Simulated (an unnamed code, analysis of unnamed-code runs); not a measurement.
# A hop of S in Al5AgS8 (F-43m), charge 0

How high is the barrier when S changes place in Al5AgS8 (F-43m)? The case: V_S hop (3.2 Å), charge 0, in a cell of 56 host atoms with 1 S taken out.

Method: plane-wave PAW DFT, PBEsol; nudged elastic band between two relaxed defect structures, in the unnamed code.

### 1. Set-up

The cell holds 55 atoms: 20 Al, 4 Ag and 31 S. Its edges and angles: a = 10.073 Å, b = 10.073 Å, c = 10.073 Å, α = 90.0°, β = 90.0°, γ = 90.0°. It derives from Al5AgS8 (space group F-43m). Nearest the centre at fractional (0.500, 0.113, 0.500): S25 at 1.62 Å, Al15 at 1.69 Å, Al9 at 1.69 Å, S35 at 2.81 Å, S37 at 2.81 Å, Al6 at 2.88 Å, Al4 at 2.89 Å, S52 at 3.18 Å.

The cell's shortest repeat is 10.1 Å.

### 2. Relaxation of the start point, charge 0

The ends come first: from an unrelaxed start the top is counted from too high an energy, and the barrier comes out too low. Small random displacements break the symmetry of the ideal sites, so that the defect can distort if it gains by it.

q0.start/input.yaml

```yaml
crystal:
  lattice:
    - [10.0726001, 0.0, 0.0]
    - [0.0, 0.0, -10.0726001]
    - [0.0, 10.0726001, 0.0]
  atoms:
    - { symbol: Al, position: [0.11855736, 0.38144264, 0.61855736] }
    - { symbol: Al, position: [0.11855736, 0.88144264, 0.11855736] }
    - { symbol: Al, position: [0.61855736, 0.38144264, 0.11855736] }
    - { symbol: Al, position: [0.61855736, 0.88144264, 0.61855736] }
    - { symbol: Al, position: [0.38144264, 0.38144264, 0.88144264] }
    - { symbol: Al, position: [0.38144264, 0.88144264, 0.38144264] }
    - { symbol: Al, position: [0.88144264, 0.38144264, 0.38144264] }
    - { symbol: Al, position: [0.88144264, 0.88144264, 0.88144264] }
    - { symbol: Al, position: [0.38144264, 0.11855736, 0.61855736] }
    - { symbol: Al, position: [0.38144264, 0.61855736, 0.11855736] }
    - { symbol: Al, position: [0.88144264, 0.11855736, 0.11855736] }
    - { symbol: Al, position: [0.88144264, 0.61855736, 0.61855736] }
    - { symbol: Al, position: [0.11855736, 0.11855736, 0.88144264] }
    - { symbol: Al, position: [0.11855736, 0.61855736, 0.38144264] }
    - { symbol: Al, position: [0.61855736, 0.11855736, 0.38144264] }
    - { symbol: Al, position: [0.61855736, 0.61855736, 0.88144264] }
    - { symbol: Al, position: [0.0, 0.0, 0.5] }
    - { symbol: Al, position: [0.0, 0.5, 0.0] }
    - { symbol: Al, position: [0.5, 0.0, 0.0] }
    - { symbol: Al, position: [0.5, 0.5, 0.5] }
    - { symbol: Ag, position: [0.25, 0.25, 0.25] }
    - { symbol: Ag, position: [0.25, 0.75, 0.75] }
    - { symbol: Ag, position: [0.75, 0.25, 0.75] }
    - { symbol: Ag, position: [0.75, 0.75, 0.25] }
    - { symbol: S, position: [0.38614673, 0.11385327, 0.38614673] }
    - { symbol: S, position: [0.38614673, 0.61385327, 0.88614673] }
    - { symbol: S, position: [0.88614673, 0.11385327, 0.88614673] }
    - { symbol: S, position: [0.88614673, 0.61385327, 0.38614673] }
    - { symbol: S, position: [0.11385327, 0.11385327, 0.11385327] }
    - { symbol: S, position: [0.11385327, 0.61385327, 0.61385327] }
    - { symbol: S, position: [0.61385327, 0.61385327, 0.11385327] }
    - { symbol: S, position: [0.11385327, 0.38614673, 0.38614673] }
    - { symbol: S, position: [0.11385327, 0.88614673, 0.88614673] }
    - { symbol: S, position: [0.61385327, 0.38614673, 0.88614673] }
    - { symbol: S, position: [0.61385327, 0.88614673, 0.38614673] }
    - { symbol: S, position: [0.38614673, 0.38614673, 0.11385327] }
    - { symbol: S, position: [0.38614673, 0.88614673, 0.61385327] }
    - { symbol: S, position: [0.88614673, 0.38614673, 0.61385327] }
    - { symbol: S, position: [0.88614673, 0.88614673, 0.11385327] }
    - { symbol: S, position: [0.36634011, 0.13365989, 0.86634011] }
    - { symbol: S, position: [0.36634011, 0.63365989, 0.36634011] }
    - { symbol: S, position: [0.86634011, 0.13365989, 0.36634011] }
    - { symbol: S, position: [0.86634011, 0.63365989, 0.86634011] }
    - { symbol: S, position: [0.13365989, 0.13365989, 0.63365989] }
    - { symbol: S, position: [0.13365989, 0.63365989, 0.13365989] }
    - { symbol: S, position: [0.63365989, 0.13365989, 0.13365989] }
    - { symbol: S, position: [0.63365989, 0.63365989, 0.63365989] }
    - { symbol: S, position: [0.13365989, 0.36634011, 0.86634011] }
    - { symbol: S, position: [0.13365989, 0.86634011, 0.36634011] }
    - { symbol: S, position: [0.63365989, 0.36634011, 0.36634011] }
    - { symbol: S, position: [0.63365989, 0.86634011, 0.86634011] }
    - { symbol: S, position: [0.36634011, 0.36634011, 0.63365989] }
    - { symbol: S, position: [0.36634011, 0.86634011, 0.13365989] }
    - { symbol: S, position: [0.86634011, 0.36634011, 0.13365989] }
    - { symbol: S, position: [0.86634011, 0.86634011, 0.63365989] }
basis:
  ecutwfc: 420
  xc_grid: 2
hamiltonian:
  xc: pbesol
kpoints:
  mp_grid: { grid: [1, 1, 1], shift: [0.25, 0.25, 0.25] }
scf:
  occupations: { method: fixed }
  max_iter: 100
output:
  forces: true
relax:
  f_tol: 0.02
  max_steps: 70
  random_displacement: { amplitude: 0.03, seed: 4149 }
```

Command:

```console
$ dft run input.yaml --threads 4 --pin off --max-ram 7536MiB --backend cpu --events-out ev --progress --plain --runs-dir out
```

Numbers of over 12 decimals in the logs are rounded to 6 here.

Log:

```text
[... repeated set-up lines and file paths are left out, and long positions are rounded to six places ...]
The last accepted step is kept in <dir> (removed where the run ends without a failure and the disk answers)
Engine: dft, x86_64-unknown-linux-gnu
Pseudopotentials: kind: paw
Pseudopotential: Al, paw, valence charge 3, recommended cutoff 420 eV (normal), Al.paw
Pseudopotential: Ag, paw, valence charge 19, recommended cutoff 420 eV (normal), Ag.paw
Pseudopotential: S, paw, valence charge 6, recommended cutoff 420 eV (normal), S.paw
Functional definition: PBEsol
  exchange = pbesol_x
  correlation = pbesol_c
Crystal: 55 atoms, lattice volume = 1021.939 Å³
Basis set: ecut = 420 eV, 20005 PW (Γ), exchange–correlation on 144×144×144 points (8 copies of the dense FFT grid, shifted against one another)
Bands: 216, of which v1, the nominal top of the filled ones, is band 161 counted from 1 (160 counted from 0)
Symmetry: 1 space group operations
k-points: 1
Non-local potential: Al, projectors of the file, l = 0: 2, l = 1: 2, l = 2: 1
Non-local potential: Ag, projectors of the file, l = 0: 3, l = 1: 2, l = 2: 2, l = 3: 1
Non-local potential: S, projectors of the file, l = 0: 2, l = 1: 2, l = 2: 2
PAW form: soft (Blöchl's): semilocal exchange-correlation on the pseudo side does not see the compensation charge
PAW frozen core: Al, regenerated for the run's functional, and the local potential with it (the file was generated under x = pbe(κ = 0.804, μ = 0.219515), c = pbe(β = 0.066725))
PAW frozen core: Ag, regenerated for the run's functional, and the local potential with it (the file was generated under x = pbe(κ = 0.804, μ = 0.219515), c = pbe(β = 0.066725))
PAW frozen core: S, regenerated for the run's functional, and the local potential with it (the file was generated under x = pbe(κ = 0.804, μ = 0.219515), c = pbe(β = 0.066725))
PAW one-centre angular grid: Al, 110 points (default); XC on 64 Gauss nodes
PAW one-centre angular grid: Ag, 590 points (default); XC on 64 Gauss nodes
PAW one-centre angular grid: S, 110 points (default); XC on 64 Gauss nodes
Initial density: superposition of atomic densities (neutral atoms: chi_scale 0, normalization atom), corrected by the library's trained network
Initial wavefunctions: pseudopotential atomic-orbital guess
Functional: x = pbesol(κ = 0.804, μ = 0.123457), c = pbesol(β = 0.046)
SCF iter   1: F=—  HF=-68063.877098 eV  |F-HF|=—  |Δ(HF+E_count)|=         —  Δρ=6.15e-3  dr2=1.06e0  ethr=1.77e-3  ⟨swp⟩=5.0  Hψ=680  notcnv=0  defer=52
preconditioner: auto → Resta (q_TF=auto, 2.251 Å⁻¹)  ε∞=5.0  [insulator: Δε(μ)=0.897 eV  Ē_g=9.841 eV  n_scr=202 (ndim 8)  ℏωp=19.8 eV  f_vac=0.000  ε∞_Penn≈5.0]
SCF iter   2: F=—  HF=-68063.658561 eV  |F-HF|=—  |Δ(HF+E_count)|=   2.19e-1  Δρ=2.63e-3  dr2=1.84e-1  ethr=3.28e-4  ⟨swp⟩=3.0  Hψ=325  notcnv=0  defer=52
SCF iter   3: F=—  HF=-68063.617425 eV  |F-HF|=—  |Δ(HF+E_count)|=   4.11e-2  Δρ=1.29e-3  dr2=2.69e-2  ethr=5.71e-5  ⟨swp⟩=3.0  Hψ=271  notcnv=0  defer=44
automatic band count: iteration 3 solves 207 bands in place of 216: the levels show a gap, and the empty bands left out lie too high to hold charge; the band table lists the bands solved (type scf.n_extra_bands for more)
SCF iter   4: F=—  HF=-68063.611852 eV  |F-HF|=—  |Δ(HF+E_count)|=   5.57e-3  Δρ=4.78e-4  dr2=3.90e-3  ethr=8.35e-6  ⟨swp⟩=2.0  Hψ=327  notcnv=0  defer=44
SCF iter   5: F=—  HF=-68063.611661 eV  |F-HF|=—  |Δ(HF+E_count)|=   1.91e-4  Δρ=1.21e-4  dr2=2.22e-4  ethr=1.21e-6  ⟨swp⟩=2.0  Hψ=306  notcnv=0  defer=44
SCF iter   6: F=—  HF=-68063.611726 eV  |F-HF|=—  |Δ(HF+E_count)|=   6.49e-5  Δρ=4.09e-5  dr2=2.26e-5  ethr=6.88e-8  ⟨swp⟩=2.0  Hψ=282  notcnv=0  defer=44
SCF iter   7: F=-68063.611728 eV  HF=-68063.611731 eV  |F-HF|=3.24e-6  |Δ(HF+E_count)|=   4.75e-6  Δρ=2.33e-5  dr2=5.70e-6  ethr=3.11e-9  ⟨swp⟩=4.0  Hψ=631  notcnv=0
SCF 1 converged in 7 iterations: F = -68063.611728 eV  dr2 = 5.70e-6
  greatest PAW one-centre occupation: 1.001 electrons in one spin orbital (limit 2), on the Ag atom at site 21 (counted from 0), in its partial waves of l = 0
relax step   1: F+E_penalty+E_count = -68063.61172756 eV  Δ(F+E_penalty+E_count) = +0.000e0 eV  max|allowed force component| = 6.617e-1 eV/Å  Δτ_max = 0.0000 Å  (7 SCF iters, dr2 threshold 1.00e-5 eV, accepted)
[... the SCF cycles and remarks between the steps are left out from here to the last step ...]
relax step   2: F+E_penalty+E_count = -68064.05055194 eV  Δ(F+E_penalty+E_count) = -4.388e-1 eV  max|allowed force component| = 6.274e-1 eV/Å  Δτ_max = 0.1925 Å  (6 SCF iters, dr2 threshold 2.74e-5 eV, accepted)
relax step   3: F+E_penalty+E_count = -68064.34584428 eV  Δ(F+E_penalty+E_count) = -2.953e-1 eV  max|allowed force component| = 6.107e-1 eV/Å  Δτ_max = 0.1953 Å  (5 SCF iters, dr2 threshold 2.46e-5 eV, accepted)
relax step   4: F+E_penalty+E_count = -68064.61304467 eV  Δ(F+E_penalty+E_count) = -2.672e-1 eV  max|allowed force component| = 5.982e-1 eV/Å  Δτ_max = 0.1950 Å  (5 SCF iters, dr2 threshold 1.00e-4 eV, accepted)
relax step   5: F+E_penalty+E_count = -68064.86753769 eV  Δ(F+E_penalty+E_count) = -2.545e-1 eV  max|allowed force component| = 5.844e-1 eV/Å  Δτ_max = 0.1950 Å  (5 SCF iters, dr2 threshold 1.00e-4 eV, accepted)
relax step   6: F+E_penalty+E_count = -68065.10153232 eV  Δ(F+E_penalty+E_count) = -2.340e-1 eV  max|allowed force component| = 5.213e-1 eV/Å  Δτ_max = 0.1950 Å  (5 SCF iters, dr2 threshold 1.00e-4 eV, accepted)
relax step   7: F+E_penalty+E_count = -68065.28348914 eV  Δ(F+E_penalty+E_count) = -1.820e-1 eV  max|allowed force component| = 3.611e-1 eV/Å  Δτ_max = 0.1933 Å  (5 SCF iters, dr2 threshold 1.00e-4 eV, accepted)
relax step   8: F+E_penalty+E_count = -68065.37448974 eV  Δ(F+E_penalty+E_count) = -9.100e-2 eV  max|allowed force component| = 1.639e-1 eV/Å  Δτ_max = 0.2000 Å  (5 SCF iters, dr2 threshold 6.26e-5 eV, accepted)
relax step   9: F+E_penalty+E_count = -68065.38016582 eV  Δ(F+E_penalty+E_count) = -5.676e-3 eV  max|allowed force component| = 1.385e-1 eV/Å  Δτ_max = 0.0265 Å  (5 SCF iters, dr2 threshold 5.53e-6 eV, accepted)
relax step  10: F+E_penalty+E_count = -68065.37819845 eV  Δ(F+E_penalty+E_count) = +1.967e-3 eV  max|allowed force component| = 1.742e-1 eV/Å  Δτ_max = 0.1228 Å  (6 SCF iters, dr2 threshold 3.95e-6 eV, rejected (line search))
relax step  11: F+E_penalty+E_count = -68065.39717014 eV  Δ(F+E_penalty+E_count) = -1.700e-2 eV  max|allowed force component| = 5.349e-2 eV/Å  Δτ_max = 0.0614 Å  (8 SCF iters, accepted)
relax step  12: F+E_penalty+E_count = -68065.40075485 eV  Δ(F+E_penalty+E_count) = -3.585e-3 eV  max|allowed force component| = 6.548e-3 eV/Å  Δτ_max = 0.0435 Å  (6 SCF iters, dr2 threshold 4.27e-7 eV, accepted)
iter 1 solved again at ethr=4.43e-11 eV; its pass at ethr=3.10e-3 eV (dr2=1.43e-7 eV) is discarded
SCF iter   1: F=—  HF=-68065.400482 eV  |F-HF|=—  |Δ(HF+E_count)|=         —  Δρ=3.66e-6  dr2=1.58e-7  ethr=4.43e-11  ⟨swp⟩=3.0  Hψ=548  notcnv=0  defer=37
automatic band count: iteration 1 solves 207 bands in place of 216: the levels show a gap, and the empty bands left out lie too high to hold charge; the band table lists the bands solved (type scf.n_extra_bands for more)
SCF iter   2: F=—  HF=-68065.400755 eV  |F-HF|=—  |Δ(HF+E_count)|=   2.73e-4  Δρ=1.91e-6  dr2=5.80e-8  ethr=3.11e-11  ⟨swp⟩=3.0  Hψ=806  notcnv=0
SCF iter   3: F=-68065.400755 eV  HF=-68065.400755 eV  |F-HF|=4.79e-9  |Δ(HF+E_count)|=   3.17e-9  Δρ=1.24e-6  dr2=2.45e-8  ethr=1.80e-11  ⟨swp⟩=2.0  Hψ=520  notcnv=0
SCF 13 converged in 3 iterations: F = -68065.400755 eV  dr2 = 2.45e-8
relax step  13: F+E_penalty+E_count = -68065.40075489 eV  Δ(F+E_penalty+E_count) = -4.194e-8 eV  max|allowed force component| = 6.536e-3 eV/Å  Δτ_max = 0.0000 Å  (3 SCF iters, accepted)
SCF converged after 3 iterations
Free energy (F): -68065.400755 eV
Harris-Foulkes:  -68065.400755 eV  (|F-HF|=4.79e-9)
Internal energy: -68065.400755 eV  (E = F + TS)
E sigma→0 (E₀):  -68065.400755 eV
Fermi energy:    6.633179 eV
--- Per-component energies (eV) ---
  E_band       = -1400.639812
  E_kinetic    = 5927.923195
  E_local      = -20084.211360  (includes V_loc(G=0)·N_el)
  E_nonlocal   = 1402.787294
  E_hartree    = 8739.572616
  E_xc         = -4521.284121
  E_vxc        = -4255.909930  (∫ρ·V_xc dr)
  E_paw        = -42540.277686  (= ΣΔE_a)
  E_vpaw       = -1870.372765  (= ΣTr[D̂ρ^β])
  E_aug_tail   = 0.001180  (compensation charges beyond the density's cutoff)
  E_ewald      = -16993.506036
  E_core_change = 3.594165  (= ΣΔE_core)
  E_smearing   = -0.000000  (= −TS)
  E_closure    = -0.000000  (closes the sum)
  Σ components = -68065.400755   (vs F -68065.400755, Δ=0.00e0)
--- Forces (eV/Å), atoms counted from 1 ---
  atom   1  Al    -0.00169012     0.00004768     0.00136782
  atom   2  Al    -0.00001689    -0.00076889    -0.00008868
  [... 1 atom left out ...]
  atom   4  Al    -0.00207019    -0.00137751     0.00260090
  [... 1 atom left out ...]
  atom   6  Al    -0.00025905    -0.00012018     0.00063177
  [... 2 atoms left out ...]
  atom   9  Al    -0.00610128    -0.00131090     0.00233122
  [... 5 atoms left out ...]
  atom  15  Al    -0.00142867    -0.00633310     0.00259693
  [... 5 atoms left out ...]
  atom  21  Ag    -0.00314716    -0.00272994    -0.00073235
  [... 3 atoms left out ...]
  atom  25  S     -0.00014529    -0.00092425    -0.00200809
  [... 9 atoms left out ...]
  atom  35  S     -0.00098648     0.00020856     0.00225816
  [... 1 atom left out ...]
  atom  37  S     -0.00002803    -0.00039907     0.00182030
  [... 12 atoms left out ...]
  atom  50  S      0.00168728     0.00013949    -0.00286020
  [... 1 atom left out ...]
  atom  52  S      0.00053909     0.00184139    -0.00268156
  [... 3 atoms left out ...]
  max |Σ_I F_I| component: 1.03e-5 eV/Å
--- Relaxed structure (13 steps of the walk, 12 accepted, 0 SCFs on fresh bases) ---
  F+E_penalty+E_count = -68065.40075489 eV   max|allowed force component| = 6.536e-3 eV/Å
  atoms:
    - { symbol: Al, position: [0.108328, 0.376936, 0.622797] }
    - { symbol: Al, position: [0.119393, 0.884513, 0.119280] }
    [... 1 atom left out ...]
    - { symbol: Al, position: [0.626921, 0.898046, 0.626759] }
    [... 1 atom left out ...]
    - { symbol: Al, position: [0.387104, 0.886742, 0.386944] }
    [... 2 atoms left out ...]
    - { symbol: Al, position: [0.398760, 0.126596, 0.626783] }
    [... 5 atoms left out ...]
    - { symbol: Al, position: [0.626922, 0.126622, 0.398682] }
    [... 5 atoms left out ...]
    - { symbol: Ag, position: [0.251129, 0.248442, 0.250940] }
    [... 3 atoms left out ...]
    - { symbol: S, position: [0.395116, 0.120595, 0.394986] }
    [... 9 atoms left out ...]
    - { symbol: S, position: [0.620996, 0.894809, 0.394967] }
    [... 1 atom left out ...]
    - { symbol: S, position: [0.395121, 0.894782, 0.620837] }
    [... 12 atoms left out ...]
    - { symbol: S, position: [0.635256, 0.368117, 0.368707] }
    [... 1 atom left out ...]
    - { symbol: S, position: [0.368838, 0.368114, 0.635103] }
    [... 3 atoms left out ...]
```

Wall time 62 s (4 threads of Intel Xeon 6975P-C (Granite Rapids), shared host); peak memory 1.4 GiB.

Step by step:

```tsv
step	energy less that of the first step (eV)	largest force component (eV/Å)
1	0.0000	0.6617
2	-0.4388	0.6274
3	-0.7341	0.6107
4	-1.0013	0.5982
5	-1.2558	0.5844
6	-1.4898	0.5213
7	-1.6718	0.3611
8	-1.7628	0.1639
9	-1.7684	0.1385
10	-1.7665	0.1742
11	-1.7854	0.0535
12	-1.7890	0.0065
13	-1.7890	0.0065
```

Relaxation step 10 was tried and not accepted.

The atoms that moved most (Å, from the sites as typed, ahead of the random displacement, the mean shift of all atoms taken out):

```tsv
atom	dx	dy	dz	length
Ag23	-0.853	-0.852	0.854	1.477
Al15	0.082	0.173	-0.083	0.209
Al9	0.173	0.083	-0.083	0.208
S27	-0.133	-0.133	-0.089	0.208
S34	0.089	-0.133	0.132	0.207
S38	-0.132	0.089	0.132	0.207
Al4	0.082	0.082	-0.169	0.205
S35	0.070	0.088	-0.089	0.144
```

Neighbours of S25 at the end:

```tsv
atom	distance (Å)
Al9	2.336
Al15	2.336
Al6	2.358
Ag21	2.422
S37	3.217
S35	3.217
S52	3.484
S50	3.484
S44	3.540
S46	3.540
```

Numbers from this step:

- free energy: -68065.4008 eV
- r.m.s. move of the farther half of the atoms: 0.07119 Å
- largest move from the ideal geometry of this structure, a common shift of the far atoms taken out: 1.473 Å

The relaxation gained 1.789 eV and ended with a largest force component of 0.0065 eV/Å.

(Continued in part 2 of 5.)

[Logs are printed without paths, hosts, clocks, repeated set-up lines and the standing remarks that a program may print on its own settings, such as how far it seeks lower states.]

[Hosts, paths, dates, database ids (printed as entryN), source tags and the programs' standing remarks are cut or masked in the printed files.]
